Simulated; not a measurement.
## Bi monolayer: energy less the reference against strain, fitted and tested on a withheld row

System: Bi monolayer, 2 Bi in the cell. From the study “Bi monolayer under uniaxial strain along a, the zigzag direction, with the width clamped”.

Method: DFT PBE, scalar-relativistic, plane waves, PAW; PAW set soft_1. Settings shared by all rows: cutoff 420 eV, 9×9×1 k-mesh. The width is clamped, so the contraction across the strain that a free sheet shows is left out. Spin-orbit coupling is left out, which can matter for the heavy elements here. The starting cell was built on a prototype and not taken from a measurement. Only the zone centre was solved, so an instability at another wavevector cannot show here.

Energies are extrapolated to zero smearing, and E0 is that at rest; the cell is clamped and the atoms are relaxed.

Computed values, one withheld:

| strain (%) | energy less the reference (meV/atom) |
| --- | --- |
| -3 | 6.02 |
| -2 | 2.62 |
| -1 | 0.64 |
| 0 | 0.00 |
| 1 | 0.61 |
| 2 | ? |
| 3 | 5.30 |
| 4 | 9.24 |
| 5 | 14.17 |

Q: What energy less the reference should the row at strain = 2 % hold? Fit a suitable law to the other rows.

**Law.** Counted from rest, the energy starts with the square of the strain, and a cubic term holds the first anharmonic part. In symbols, E = c2 x² + c3 x³, x in %, with energy less the reference in meV/atom.

**Fit.** Least squares on 7 rows gives c2 = 0.62958 and c3 = -0.012699.

| strain (%) | computed | fit | computed − fit |
| --- | --- | --- | --- |
| -3 | 6.02 | 6.009 | 0.011 |
| -2 | 2.62 | 2.620 | 0.000 |
| -1 | 0.64 | 0.642 | -0.002 |
| 1 | 0.61 | 0.617 | -0.007 |
| 3 | 5.30 | 5.323 | -0.023 |
| 4 | 9.24 | 9.261 | -0.021 |
| 5 | 14.17 | 14.152 | 0.018 |

The cubic term is negative, so stretching costs less than compression of the same size.

**Prediction.** At strain = 2 % the law predicts 2.417 meV/atom. The computed value is 2.40 meV/atom, 0.017 below the prediction. The row lies between fitted rows, so this is an interpolation. The miss is about equal to the rms residual of the fit, 0.014.

Measured cost of this study's runs, whether or not they are used above (PBE, Bi, 2 atoms, k-mesh 9×9×1, cutoff 420 eV), all on 4 threads of Arm Neoverse V2, shared host:

| run | runs | wall time |
| --- | --- | --- |
| cell relaxation | 2 | 4.8 to 11 s each |
| DFPT phonons | 9 | 25 to 33 s each |
| relaxation of atoms | 8 | 12 to 15 s each |

[Hosts, paths, dates, database ids (printed as entryN), source tags and the programs' standing remarks are cut or masked in the printed files.]
